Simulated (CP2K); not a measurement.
Two runs for the C K edge of trifluoroethylene. Run A: CP2K XAS_TDP, all-electron GAPW, PBEh(45%), aug-cc-pVDZ, TDA, no relativity. Run B differs in one setting.

First lines with a strength over 0.0015. A:

| atom | energy (eV) | states | strength, one atom |
| --- | --- | --- | --- |
| C2 (bonded to C, F and H) | 283.94 | 1 | 0.0537 |
|  | 285.12 | 1 | 0.0398 |
|  | 286.98 | 1 | 0.0065 |
|  | 287.75 | 1 | 0.0117 |
|  | 288.50 | 1 | 0.0061 |
| C3 (bonded to C and 2 F) | 285.73 | 1 | 0.0684 |
|  | 287.59 | 1 | 0.0521 |
|  | 288.67 | 1 | 0.0187 |
|  | 290.33 | 1 | 0.0054 |
|  | 291.13 | 1 | 0.0100 |

B:

| atom | energy (eV) | states | strength, one atom |
| --- | --- | --- | --- |
| C2 (bonded to C, F and H) | 290.41 | 1 | 0.0525 |
|  | 291.59 | 1 | 0.0389 |
|  | 293.45 | 1 | 0.0063 |
|  | 294.22 | 1 | 0.0115 |
|  | 294.97 | 1 | 0.0059 |
| C3 (bonded to C and 2 F) | 292.31 | 1 | 0.0669 |
|  | 294.17 | 1 | 0.0510 |
|  | 295.25 | 1 | 0.0183 |
|  | 296.91 | 1 | 0.0053 |
|  | 297.71 | 1 | 0.0098 |

**Question.** Which was it: GW2X switched on, the basis, the functional, scalar relativity switched on?

GW2X switched on. GW2X shifts an atom's lines together and keeps their spacings. Against PBEh(45%) in aug-cc-pVDZ, the leading lines move by +6.47 eV (C2, to 290.41) and +6.58 eV (C3, to 292.31).

Run times and hardware (CP2K, core-level spectrum, PBEh(45%), all-electron, C2HF3, 6 atoms, basis aug-cc-pVDZ): 2 runs, 14 to 28 s each, on 2 threads of Arm Neoverse V2, shared host.

[Hosts, paths, dates, database ids (printed as entryN), source tags and the programs' standing remarks are cut or masked in the printed files.]
